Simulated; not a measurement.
# CaTiO3 (model cell, started as cubic perovskite with Ti in the octahedra): following an unstable mode

Wanted: the energy along a soft mode of CaTiO3 (model cell, started as cubic perovskite with Ti in the octahedra) and the structure at the end.

Program: an electronic-structure code. Level of theory: DFT PBEsol, scalar-relativistic, plane waves, PAW; PAW set soft_1. Results are calculated unless marked as measured.

This is a report of a sequence of runs, with most program output left out.

## Step 1: Set-up

The structure is cubic, space group Pm-3m (No. 221). The conventional cell has a = 3.841 Å, b = 3.841 Å, c = 3.841 Å, α = 90.00°, β = 90.00°, γ = 90.00°. Nearest to Ca lie 12 O at 2.72 Å. Ti has 6 O at 1.92 Å nearest. Nearest to O lie 2 Ti at 1.92 Å and 4 Ca at 2.72 Å. Farther neighbours and most contacts between anions are not listed.

## Step 2: Response at finite wavevector

The cell comes from relaxations at this level that are not shown. Stability and thermal properties need the whole zone. Linear response on a 4×4×4 q mesh gives force constants as far as a supercell of that size would, and the tensors from the zone-centre run are typed in so that the long-range dipole term is interpolated apart.

The input, input.yaml:

```yaml
crystal:
  lattice:
    - [3.8414739575, 0.0, 0.0]
    - [0.0, 3.8414739575, 0.0]
    - [0.0, 0.0, 3.8414739575]
  atoms:
    - { symbol: Ca, position: [0.0, 0.0, 0.0] }
    - { symbol: Ti, position: [0.5, 0.5, 0.5] }
    - { symbol: O, position: [0.5, 0.5, 0.0] }
    - { symbol: O, position: [0.5, 0.0, 0.5] }
    - { symbol: O, position: [0.0, 0.5, 0.5] }
kpoints:
  mp_grid: { grid: [8, 8, 8] }
hamiltonian:
  xc: pbesol
  pseudopotentials: { kind: paw, paw: { folder: soft_1 }, xc_functional: pbe }
scf:
  occupations: { method: fixed }
output:
  eigenvalues: true
phonons:
  method: dfpt
  qmesh: [4, 4, 4]
  temperatures: { t_max: 1000, t_step: 50 }
  qpath:
    path:
      - [[0.0, 0.0, 0.0], [0.0, 0.5, 0.0], [0.5, 0.5, 0.0], [0.0, 0.0, 0.0], [0.5, 0.5, 0.5], [0.0, 0.5, 0.0]]
      - [[0.5, 0.5, 0.5], [0.5, 0.5, 0.0]]
    npoints: 10
  non_analytic_term:
    high_frequency_dielectric_tensor: [[6.2775, 0.0, 0.0], [0.0, 6.2775, 0.0], [0.0, 0.0, 6.2775]]
    born_effective_charges:
      - { species: Ca, tensor: [[2.5789, 0.0, 0.0], [0.0, 2.5789, 0.0], [0.0, 0.0, 2.5789]] }
      - { species: Ti, tensor: [[7.2581, 0.0, 0.0], [0.0, 7.2581, 0.0], [0.0, 0.0, 7.2581]] }
      - { species: O, tensor: [[-2.0228, 0.0, 0.0], [0.0, -2.0228, 0.0], [0.0, 0.0, -5.7914]] }
      - { species: O, tensor: [[-2.0228, 0.0, 0.0], [0.0, -5.7914, 0.0], [0.0, 0.0, -2.0228]] }
      - { species: O, tensor: [[-5.7914, 0.0, 0.0], [0.0, -2.0228, 0.0], [0.0, 0.0, -2.0228]] }
    source: "zone-centre run at this cell"
```

Command:

```bash
$ dft run input.yaml --threads 8 --pin off --max-ram 16384MiB --backend cpu --events-out ev --progress --plain --runs-dir out
```

Run time: 6.2 min. Hardware: 8 threads of Intel Xeon at 2.70GHz, shared host; peak memory 2.1 GiB; 39 min of CPU time.

Numbers from this step:

- gap on the k-mesh: 1.894 eV
- volume per atom: 11.34 Å³
- sum-rule residual before enforcement: 1.94e-4 eV/Å²
- lowest frequency on the path: -208.2 cm⁻¹
- point group: m-3m
- highest frequency on the path or at a solved wavevector: 888.6 cm⁻¹
- highest optical mode at the zone centre (no LO-TO term): 586.3 cm⁻¹
- lowest optical zone-centre mode: -142.0 cm⁻¹
- lowest mode on the q mesh (acoustic modes at Γ apart): -208.2 cm⁻¹

Frequencies (cm⁻¹) solved at each irreducible wavevector; negative means imaginary. Frequencies by wavevector, by row:

| q in reciprocal lattice units | star | mode 1 | mode 2 | mode 3 | mode 4 | mode 13 | mode 14 | mode 15 |
| --- | --- | --- | --- | --- | --- | --- | --- | --- |
| 0 0 0 | 1 | -142 | -142 | -142 | 0 | 586.3 | 586.3 | 586.3 |
| 0 0 0.25 | 6 | -95.3 | -95.3 | 76.5 | 76.5 | 576.5 | 576.5 | 825.6 |
| 0 0 -0.5 | 3 | 42.8 | 42.8 | 84.8 | 84.8 | 564.9 | 564.9 | 809.9 |
| 0 0.25 0.25 | 12 | -94.8 | -44.9 | 50.5 | 102.8 | 566.4 | 590.8 | 846 |
| 0 0.25 -0.5 | 12 | -100.5 | 53.6 | 61.2 | 68.5 | 554.4 | 582.4 | 841.3 |
| 0 -0.5 -0.5 | 3 | -197.2 | 18.6 | 18.6 | 75.8 | 541.6 | 573.8 | 853.4 |
| 0.25 0.25 0.25 | 8 | -79.9 | -79.9 | -68.9 | 74.7 | 578.8 | 578.8 | 865.1 |
| 0.25 0.25 -0.5 | 12 | -121 | -86 | -59.1 | 68 | 565.4 | 572 | 865.9 |
| 0.25 -0.5 -0.5 | 6 | -202.7 | -107.9 | -107.9 | 86.4 | 554.7 | 560.1 | 876.2 |
| -0.5 -0.5 -0.5 | 1 | -208.2 | -208.2 | -208.2 | 94.9 | 544.9 | 544.9 | 888.6 |

Interpolated from a 4×4×4 q mesh, with the LO-TO term (at Γ the limit along the path; where Γ stands inside the path, tables give the limit on arrival). Phonon branches along the path, in cm⁻¹:

| point | branch 1 | branch 2 | branch 3 | branch 4 | branch 12 | branch 13 | branch 14 | branch 15 |
| --- | --- | --- | --- | --- | --- | --- | --- | --- |
| Γ | -142 | -142 | 0 | 0 | 429 | 586 | 586 | 830 |
| halfway | -95 | -95 | 76 | 76 | 472 | 576 | 576 | 826 |
| X | 43 | 43 | 85 | 85 | 529 | 565 | 565 | 810 |
| halfway | -100 | 54 | 61 | 68 | 516 | 554 | 582 | 841 |
| M | -197 | 19 | 19 | 76 | 495 | 542 | 574 | 853 |
| halfway | -95 | -45 | 50 | 103 | 469 | 566 | 591 | 846 |
| Γ | -142 | -142 | 0 | 0 | 429 | 586 | 586 | 830 |
| halfway | -80 | -80 | -69 | 75 | 465 | 579 | 579 | 865 |
| R | -208 | -208 | -208 | 95 | 446 | 545 | 545 | 889 |
| halfway | -121 | -86 | -59 | 68 | 501 | 565 | 572 | 866 |
| X | 43 | 43 | 85 | 85 | 529 | 565 | 565 | 810 |
| jump to R | -208 | -208 | -208 | 95 | 446 | 545 | 545 | 889 |
| halfway | -203 | -108 | -108 | 86 | 477 | 555 | 560 | 876 |
| M | -197 | 19 | 19 | 76 | 495 | 542 | 574 | 853 |

Symmetry leaves 10 wavevectors to solve. The lowest mode among them, the acoustic zeros apart, lies at q = (-0.5, -0.5, -0.5) and is imaginary, 208.2i cm⁻¹, so the energy falls along it.

## Step 3: The mode frozen in, largest atomic shift 0 Å

The mode followed lies at q = (-0.5, -0.5, -0.5) with frequency 208.2i cm⁻¹ and is 3-fold degenerate, the softest among the wavevectors solved. At small amplitude the distorted cell has space group no. 167 by a symmetry search on the positions. The undistorted cell that holds it gives the zero of energy on the same k mesh.

System of this step: CaTiO3 (model cell, started as cubic perovskite with Ti in the octahedra). It takes space group Pm-3m (No. 221, cubic). Conventional cell: a = 3.841 Å, b = 3.841 Å, c = 3.841 Å, α = 90.00°, β = 90.00°, γ = 90.00°. Nearest to Ca lie 12 O at 2.72 Å. Nearest to Ti lie 6 O at 1.92 Å. Nearest to O lie 2 Ti at 1.92 Å and 4 Ca at 2.72 Å. Farther neighbours and most contacts between anions are not listed.

The input, input.yaml:

```yaml
crystal:
  lattice:
    - [3.8414739575, 3.8414739575, 0.0]
    - [3.8414739575, 0.0, 3.8414739575]
    - [3.8414739575, 0.0, -3.8414739575]
  atoms:
    - { symbol: Ca, position: [0.0, 0.5, 0.5] }
    - { symbol: Ca, position: [0.0, 0.0, 0.0] }
    - { symbol: Ti, position: [0.5, 0.25, 0.75] }
    - { symbol: Ti, position: [0.5, 0.75, 0.25] }
    - { symbol: O, position: [0.5, 0.5, 0.5] }
    - { symbol: O, position: [0.5, 0.0, 0.0] }
    - { symbol: O, position: [0.0, 0.5, 0.0] }
    - { symbol: O, position: [0.0, 0.0, 0.5] }
    - { symbol: O, position: [0.5, 0.0, 0.5] }
    - { symbol: O, position: [0.5, 0.5, 0.0] }
kpoints:
  mp_grid: { grid: [8, 8, 8] }
hamiltonian:
  xc: pbesol
  pseudopotentials: { kind: paw, paw: { folder: soft_1 }, xc_functional: pbe }
scf:
  occupations: { method: gaussian, width: 0.02 }
output:
  forces: true
  stress: true
  eigenvalues: true
```

It took 2.8 s on 8 threads; peak memory 0.66 GiB.

This step gave:

| Item | Value |
| --- | --- |
| pressure | -0.004983 GPa |
| energy from the undistorted cell | 0 meV/atom |

At this level the gap is 1.89 eV on the k-mesh of the self-consistent run, which can miss the band edges.

## Step 4: The mode frozen in, largest atomic shift 0.32 Å

The atoms are moved along the unstable eigenvector, the largest shift by 0.32 Å, with the cell fixed.

input.yaml, the sections that differ from step 3:

```yaml
crystal:
  lattice:
    - [3.8414739575, 3.8414739575, 0.0]
    - [3.8414739575, 0.0, 3.8414739575]
    - [3.8414739575, 0.0, -3.8414739575]
  atoms:
    - { symbol: Ca, position: [0.0, 0.5, 0.5] }
    - { symbol: Ca, position: [0.0, 0.0, 0.0] }
    - { symbol: Ti, position: [0.5, 0.25, 0.75] }
    - { symbol: Ti, position: [0.5, 0.75, 0.25] }
    - { symbol: O, position: [0.4410970444, 0.5, 0.5] }
    - { symbol: O, position: [0.5589029556, 0.0, 0.0] }
    - { symbol: O, position: [0.0, 0.4410970444, 0.0] }
    - { symbol: O, position: [0.0, 0.0589029556, 0.5] }
    - { symbol: O, position: [0.5589029556, -0.0589029556, 0.5] }
    - { symbol: O, position: [0.4410970444, 0.5589029556, 0.0] }
# kpoints, hamiltonian, scf, output: as in step 3
```

Wall time 4.2 s (8 threads); peak memory 0.78 GiB.

Numbers from this step:

```yaml
pressure: -3.145 GPa
gap_on_the_k_mesh: 2.271 eV
energy_from_the_undistorted_cell: -48.27 meV/atom
```

The energy, extrapolated to zero smearing, is -48.27 meV/atom against the undistorted cell.

The run ends at a pressure of -3.14 GPa, with forces up to 0.21 eV/Å.

## Step 5: Energy along the mode, all amplitudes (two of the runs are shown above)

An imaginary frequency means negative curvature, so the energy should fall and then rise again as anharmonic terms take over.

Numbers from this step:

```yaml
depth_at_the_lowest_point_sampled: 48.27 meV/atom
largest_atomic_shift_at_that_point: 0.32 Å
```

Table of energy from the parent by largest atomic shift:

| largest atomic shift (Å) | energy from the parent (meV/atom) |
| --- | --- |
| 0.000 | 0 |
| 0.040 | -1.22 |
| 0.080 | -4.77 |
| 0.140 | -13.8 |
| 0.220 | -30.1 |
| 0.320 | -48.3 |
| 0.450 | -43.2 |
| 0.600 | 59.4 |

Displacement at unit largest shift by atom:

| atom | x (Å) | y (Å) | z (Å) | size |
| --- | --- | --- | --- | --- |
| Ca1 | 0.000 | 0.000 | 0.000 | 0.000 |
| Ca2 | 0.000 | 0.000 | 0.000 | 0.000 |
| Ti3 | 0.000 | 0.000 | 0.000 | 0.000 |
| Ti4 | 0.000 | 0.000 | 0.000 | 0.000 |
| O5 | -0.707 | -0.707 | 0.000 | 1.000 |
| O6 | 0.707 | 0.707 | 0.000 | 1.000 |
| O7 | -0.707 | 0.000 | -0.707 | 1.000 |
| O8 | 0.707 | 0.000 | 0.707 | 1.000 |
| O9 | 0.000 | 0.707 | -0.707 | 1.000 |
| O10 | 0.000 | -0.707 | 0.707 | 1.000 |

The lowest of the steps tried is at 0.32 Å, 48.3 meV/atom below the parent; the bottom of the well need not coincide with a step.

## Step 6: Relaxation from the frozen mode

Starting from the lowest point found, all atoms and the cell are let go, so that strain and other modes of the same symmetry can join in.

Edit input.yaml of step 4 so:

```diff
@@ -22,3 +22,3 @@
 scf:
-  occupations: { method: gaussian, width: 0.02 }
+  occupations: { method: fixed }
 output:
@@ -27 +27,6 @@
   eigenvalues: true
+relax:
+  adjacent_minimum: "off"
+  f_tol: 0.002
+  max_steps: 120
+  cell: { stress_tol: 0.03 }
```

It took 39 s on 8 threads; peak memory 0.82 GiB.

Relaxation path:

| step | energy less that of the first step (eV) | largest force component (eV/Å) | pressure (GPa) | volume (Å³) |
| --- | --- | --- | --- | --- |
| 1 | 0.0000 | 0.1478 | -3.14 | 113.38 |
| 2 | -0.0586 | 0.1030 | -0.28 | 111.30 |
| 3 | -0.0705 | 0.0077 | 1.64 | 110.09 |
| 4 | -0.0762 | 0.0146 | -0.34 | 111.08 |
| 5 | -0.0771 | 0.0081 | 0.08 | 110.90 |
| 6 | -0.0771 | 0.0001 | 0.00 | 110.92 |
| 7* | -0.0716 | 0.0001 | -0.09 | 110.92 |
| 8 | -0.0718 | 0.0000 | -0.01 | 110.87 |
| 9* | -0.0717 | 0.0000 | -0.01 | 110.87 |

Relaxation steps marked * repeat the geometry before them on a plane-wave basis chosen anew for their cell, so energy and pressure can jump there.

Forces are held to the 12 operations that the run works with; a distortion that breaks them can't arise in this run.

| conventional cell, symmetrised | before | after | change |
| --- | --- | --- | --- |
| a (Å) | 5.433 | 5.409 | -0.4 % |
| b (Å) | 5.433 | 5.409 | -0.4 % |
| c (Å) | 13.307 | 13.130 | -1.3 % |
| volume (Å³/atom) | 11.34 | 11.09 | -2.2 % |

The atoms that moved most (Å, as changes of fractional coordinates times the final cell):

| atom | dx | dy | dz | length |
| --- | --- | --- | --- | --- |
| O8 | 0.046 | 0.000 | 0.046 | 0.065 |
| O9 | 0.000 | 0.046 | -0.046 | 0.065 |
| O6 | 0.046 | 0.046 | 0.000 | 0.065 |
| O10 | 0.000 | -0.046 | 0.046 | 0.065 |
| O7 | -0.046 | 0.000 | -0.046 | 0.065 |
| O5 | -0.046 | -0.046 | 0.000 | 0.065 |

Numbers from this step:

* pressure: -0.007333 GPa
* gap on the k-mesh: 2.353 eV
* volume per atom: 11.09 Å³

The distorted start has space group R-3c; the relaxation ends in R-3c.

## Step 7: The new phase in its own primitive cell

The relaxed structure is symmetrised, reduced to its primitive cell and relaxed tightly, as its phonons need.

The input, input.yaml:

```yaml
crystal:
  lattice:
    - [2.7042737003, 1.5613131488, 4.3765885625]
    - [-2.7042737003, 1.5613131488, 4.3765885625]
    - [0.0, -3.1226262976, 4.3765885625]
  atoms:
    - { symbol: Ca, position: [0.25, 0.25, 0.25] }
    - { symbol: Ca, position: [0.75, 0.75, 0.75] }
    - { symbol: Ti, position: [0.5, 0.5, 0.5] }
    - { symbol: Ti, position: [0.0, 0.0, 0.0] }
    - { symbol: O, position: [0.6791118216, 0.25, 0.8208881784] }
    - { symbol: O, position: [0.3208881784, 0.75, 0.1791118216] }
    - { symbol: O, position: [0.1791118216, 0.3208881784, 0.75] }
    - { symbol: O, position: [0.8208881784, 0.6791118216, 0.25] }
    - { symbol: O, position: [0.25, 0.8208881784, 0.6791118216] }
    - { symbol: O, position: [0.75, 0.1791118216, 0.3208881784] }
kpoints:
  mp_grid: { grid: [6, 6, 6] }
hamiltonian:
  xc: pbesol
  pseudopotentials: { kind: paw, paw: { folder: soft_1 }, xc_functional: pbe }
scf:
  occupations: { method: fixed }
output:
  forces: true
  stress: true
  eigenvalues: true
relax:
  adjacent_minimum: "off"
  f_tol: 0.001
  max_steps: 60
  cell: { stress_tol: 0.01 }
```

Run time: 6.2 s. Hardware: 8 threads; peak memory 0.7 GiB; 37 s of CPU time.

Little changed from the start: no atom moved by 0.005 Å and no cell edge by 0.1 %.

Numbers from this step:

* pressure: -8.06e-4 GPa
* direct gap on mesh: 2.353 eV

The largest force component left is 0.032 meV/Å and the pressure is -0.001 GPa, within the tolerances set. The cell now holds 11.09 Å³/atom.

[end of part 1 of 2]

[Logs are printed without paths, hosts, clocks, repeated set-up lines and the standing remarks that a program may print on its own settings, such as how far it seeks lower states.]

[Hosts, paths, dates, database ids (printed as entryN), source tags and the programs' standing remarks are cut or masked in the printed files.]
